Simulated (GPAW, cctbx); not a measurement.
## Bonding in MgTlBr3 as X-rays see it

Aim: compute the bonding part of the density of MgTlBr3, find which reflections carry it, and see how it biases an ordinary refinement.

The start was made by putting kin elements into a known structure type; the compound need not exist, or be stable, in this form. All numbers below are calculated.

### 1. Find the equilibrium geometry

The density hangs on the geometry, so cell and atoms are relaxed first, with the symmetry held. The cutoff is set higher than for the density because stress converges slowly with plane waves.

Settings: GPAW 26.7.0, PBE, 570 eV, 3×3×3 k-points, Fermi–Dirac width 0.05 eV, BFGS to 0.03 eV/Å.

```text
cell
1.0
     5.348000000    0.000000000    0.000000000
     0.000000000    5.348000000    0.000000000
     0.000000000    0.000000000    5.348000000
Tl Br Mg
1 3 1
Direct
0.000000000 0.000000000 0.000000000
0.500000000 0.500000000 0.000000000
0.500000000 0.000000000 0.500000000
0.000000000 0.500000000 0.500000000
0.500000000 0.500000000 0.500000000
```

```console
$ OMP_NUM_THREADS=1 mpirun -n 4 gpaw python run.py > gpaw.log
```

```text
BFGS:    0      -14.915359        0.007661
cell  5.3480 5.3480 5.3480  90.00 90.00 90.00
volume 152.959 A^3, largest force 0.000 eV/A, largest stress 0.04 GPa
```

The starting cell already met the threshold. After 0 steps the volume has changed by 0.0 % and the energy by 0.000 eV; the largest stress left is 0.04 GPa. It took 7.4 s on 4 cores of AMD EPYC 9R14 (Zen 4) (shared host), peak memory 0.86 GiB.

Relaxed structure: Pm-3m (no. 221), a = 5.3480 Å, b = 5.3480 Å, c = 5.3480 Å, α = 90.00°, β = 90.00°, γ = 90.00°.

```
atom  mult.    x    y    z
 Tl1      1    0    0    0
 Br1      3  1/2  1/2    0
 Mg1      1  1/2  1/2  1/2
```

### 2. The all-electron density

X-rays see the whole electron density, so the PAW density is rebuilt with its core regions. Subtracting spherical free atoms from the same code cancels the cores and leaves the deformation density Δρ, the part due to bonding.

Settings: PBE, 450 eV, 4×4×4 k-points, Fermi–Dirac width 0.05 eV; primitive cell of 5 atoms.

```console
$ OMP_NUM_THREADS=1 mpirun -n 4 gpaw python run.py > gpaw.log
```

```text
|iter:   1|       0s |  -15.442330 | -0.39 |       |
|iter:   2|       1s |  -15.331539 | -2.37 | -1.29 |
|iter:   3|       1s |  -14.850614 | -1.50 | -1.32 |
...
|iter:   7|       3s |  -14.855370c| -6.24 | -3.51 |
|iter:   8|       3s |  -14.855371c| -7.27 | -4.56c|
|iter:   9|       3s |  -14.855371c| -7.75c| -5.00c|
```

```text
grid (54, 54, 54)  electrons 198.000  moved by bonding 0.890 e
deformation density beyond 0.5 A of the nuclei: max 0.054, min -0.055 e/A^3
atom        x       y       z   Voronoi charge  moment
Tl1    0.0000  0.0000  0.0000      0.365       0.00
Br2    0.5000  0.5000  0.0000     -0.245       0.00
Br3    0.5000  0.0000  0.5000     -0.245       0.00
Br4    0.0000  0.5000  0.5000     -0.245       0.00
Mg5    0.5000  0.5000  0.5000      0.372       0.00
mean inner potential of superposed free atoms 12.141 V
total magnetic moment 0.000 muB
```

Deformation density in a plane through the shortest contact of the Br atom at the origin, in 0.01 e/Å³ (clipped at ±99); x from -1.6 to 4.3 Å, y from 2.4 down to -2.4 Å:

```text
 -1  -1  -1  -2  -2  -2  -1  -1  -1   0   0   0   0   0  -1  -1
 -1  -1  -1  -1  -1  -1  -1  -1  -1   0   0   0   0   0  -1  -1
 -1  -1   0   0   1   1   0   0  -1  -1  -1  -1  -1  -1  -1   0
 -2   0   1   2   2   2   1   0  -1  -3  -3  -3  -3  -2  -1   0
 -2   1   2   3   3   3   2   1  -2  -4  -5  -5  -5  -4  -1   2
 -1   3   3  -1   .  -1   2   4  -1  -5   0   .  -1  -4   0   4
 -1   5   3   .   .   .   2   5   0  -3   .   .   .  -3   1   5
 -1   3   3  -1   .  -1   2   4  -1  -5   0   .  -1  -4   0   4
 -2   1   2   3   3   3   2   1  -2  -4  -5  -5  -5  -4  -1   2
 -2   0   1   2   2   2   1   0  -1  -3  -3  -3  -3  -2  -1   0
 -1  -1   0   0   1   1   0   0  -1  -1  -1  -1  -1  -1  -1   0
 -1  -1  -1  -1  -1  -1  -1  -1  -1   0   0   0   0   0  -1  -1
 -1  -1  -1  -2  -2  -2  -1  -1  -1   0   0   0   0   0  -1  -1
```

Atoms in or within 0.15 Å of the plane: Br (0.0, 0.0), Mg (2.7, 0.0) Å. Dots mark points within about 0.45 Å of a nucleus; large values next to them are atomic features.

Br gains most (-0.24 e) and Mg loses most (+0.37 e), as electronegativity suggests. Such charges fall far short of formal ones, since overlapping free atoms already put density on their neighbours. Along the shortest contact from the Br atom at the map's origin, Br–Mg at 2.67 Å, Δρ is +0.03 e/Å³ at the midpoint and highest, +0.05, 1.06 Å from Br (points within 0.5 Å of a nucleus left out): little piles up between the atoms. Point values carry grid noise of about 0.01 e/Å³. The run needed 9 iterations, 8.8 s.

### 3. From the density to structure factors

The Fourier components of Δρ, added to those of the free atoms, give the static X-ray structure factors; the Mott–Bethe relation turns them into the Fourier components V of the potential that fast electrons feel.

```text
static structure factors of the conventional cell: F in electrons, V (Mott-Bethe) in volts
   h  k  l      d  |F| table  |F| free   |F| DFT   change   |V| free  |V| DFT  change %
   0  1  0  5.3480    33.882    33.813    33.702   -0.111     0.160    0.255     59.6
   0  1  1  3.7816    53.196    53.196    52.820   -0.376     2.059    2.220      7.8
   1  1  1  3.0877   151.189   151.202   151.617    0.415     6.513    6.395     -1.8
   0  2  0  2.6740   163.820   163.851   163.988    0.136     7.317    7.288     -0.4
   0  2  1  2.3917    32.141    32.106    32.172    0.067     0.325    0.313     -3.5
   1  2  1  2.1833    48.332    48.266    48.309    0.043     1.390    1.384     -0.4
   0  2  2  1.8908   146.908   146.849   146.765   -0.084     5.480    5.489      0.2
   0  3  0  1.7827    30.213    30.211    30.191   -0.020     0.361    0.363      0.5
   1  2  2  1.7827    30.213    30.211    30.331    0.120     0.361    0.349     -3.2
   0  3  1  1.6912    44.779    44.731    44.867    0.136     1.137    1.126     -1.0
   1  3  1  1.6125   123.501   123.440   123.317   -0.124     3.939    3.949      0.2
   2  2  2  1.5438   135.639   135.510   135.414   -0.096     4.463    4.470      0.2
   0  3  2  1.4833    28.623    28.641    28.648    0.007     0.353    0.353     -0.1
   1  3  2  1.4293    41.917    41.882    41.919    0.037     0.987    0.984     -0.2
```

The largest X-ray change is +0.41 e on 111, 0.3 % of |F|. For electrons V goes as (Z − F)/g², so a change of F counts against Z − F, which is small at low angle and wherever the atoms' terms cancel: |V| of 010 moves by +59.6 % (0.16 to 0.26 V) against -0.3 % in |F|. The tabulated Hartree–Fock atoms differ from the free DFT atoms by up to 0.13 e, so the choice of reference atom matters too.

### 4. Which functional?

The same geometry is run with other functionals, to see whether the bonding signal is larger than the spread between approximations. Free atoms are LDA for LDA and PBE otherwise; meta-GGAs and hybrids keep PBE cores. Any other changed setting is in the row's label.

```
   run  ΔF 111 (e)  ΔF 011 (e)  ΔF 020 (e)  q(Br) (e)  moved (e)   time
   PBE      +0.415      -0.376      +0.136     -0.245      0.890  8.8 s
   LDA      +0.354      -0.369      +0.087     -0.234      0.823  7.8 s
r2SCAN      +0.479      -0.409      +0.186     -0.273      1.016   85 s
```

At the base's settings ΔF(111) spans +0.354 to +0.479 e, a spread of 30 % of the PBE value; over the three listed reflections the spread is at most 73 %, so the sign holds and the size hangs on the functional. Times are from shared hosts.

### 5. Refining ordinary atoms against data with bonding

Routine crystallography fits spherical atoms. To see the bias, intensities are simulated from tabulated atoms plus the DFT change ΔF, so that bonding alone can misfit (9938 reflections of the full sphere, merged to the counts below, to 0.4 Å, 1.5 % proportional noise plus counting noise, assumed isotropic U as listed, Δρ smeared by the mean U) and refined with cctbx over different ranges.

```csv
range,data,R1,GooF,U Tl1 (true 0.0031),U Br1 (true 0.0043),U Mg1 (true 0.006),largest shift (Å),"Δρ max, min (e/Å³)"
all data,302,0.0022,1.00,0.0031,0.0043,0.0060,0.0000,"0.37, -0.24"
"low resolution, d > 0.84",45,0.0019,1.28,0.0031,0.0044,0.0059,0.0000,"0.08, -0.12"
"high order, d < 0.75",242,0.0023,0.94,0.0031,0.0043,0.0060,0.0000,"0.28, -0.17"
"occupancies free, d > 0.7",72,0.0020,1.25,0.0031,0.0043,0.0061,0.0000,"0.14, -0.15"
```

With all data GooF is 1.00, so at this noise the bonding hardly shows; the top residual peak lies 2.67 Å from Br and 2.67 Å from Br. No U is off by more than 3 s.u. at low resolution. Symmetry fixes every coordinate, so the shifts are zero by construction. With Tl1 held at 1 and the scale free, the other occupancies refine to Br1 1.000(0.001) and Mg1 1.003(0.006), within three s.u. of full.

### 6. Answer

Bonding moves 0.89 e in the primitive cell of MgTlBr3 and changes the structure factors of the conventional cell in the table above by at most 0.41 e (111, 0.3 %), and among reflections above 2 % of the strongest by up to 0.7 % (011). The shortest bond, Br–Mg, has Δρ = +0.03 e/Å³ at its midpoint. At the base's settings ΔF(111) spans +0.354 to +0.479 e, a spread of 30 % of the PBE value; over the three listed reflections the spread is at most 73 %, so the sign holds and the size hangs on the functional. With all data GooF is 1.00, so at this noise the bonding hardly shows. Limits: static density, frozen cores, no spin–orbit coupling.

[Outputs are excerpts: Python notices, other lines and further rows are left out; steps that failed or that the build refused (PBEsol, TPSS) are not shown.]

[Logs are printed without paths, hosts, clocks, repeated set-up lines and the standing remarks that a program may print on its own settings, such as how far it seeks lower states.]
